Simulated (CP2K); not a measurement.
The N K edge of 1,2,3-triazole was computed by TDDFT (CP2K XAS_TDP, aug-cc-pVDZ, TDA) at these levels: PBE0, PBEh(45%) and PBEh(45%) + GW2X. The first three lines of N3 (bonded to C and N) with a strength over 0.0015, energy in eV and strength:

```tsv
run	first	second	third
1	389.47 (0.044)	391.92 (0.002)	392.23 (0.003)
2	400.99 (0.053)	405.11 (0.005)	405.82 (0.003)
3	395.94 (0.054)	400.07 (0.005)	400.77 (0.003)
```

**Question.** Which run is which?

Run 1: PBE0 (25 % exact exchange). Run 2: PBEh(45%) + GW2X (45 % exact exchange). Run 3: PBEh(45%) (45 % exact exchange). Self-interaction lifts the core level, so the uncorrected lines rise with the share of exact exchange. The GW2X run keeps the spacings of its parent: 4.12 eV between the first two lines in run 2, 4.13 eV in run 3. Its shift is +5.05 eV, since the Kohn–Sham level at this share of exchange lies that far above the quasiparticle level.

What the underlying runs cost (CP2K, core-level spectrum, C2H3N3, 8 atoms, basis aug-cc-pVDZ), all on 2 threads of Arm Neoverse V2, shared host:

| level | runs | wall time |
| --- | --- | --- |
| PBEh(45%), all-electron | 2 | 17 to 48 s each |
| PBE0, all-electron | 1 | 46 s |

[Banner, clock and machine lines of the logs are left out without a mark of their own.]

[Logs are printed without paths, hosts, clocks, repeated set-up lines and the standing remarks that a program may print on its own settings, such as how far it seeks lower states.]

[Hosts, paths, dates, database ids (printed as entryN), source tags and the programs' standing remarks are cut or masked in the printed files.]
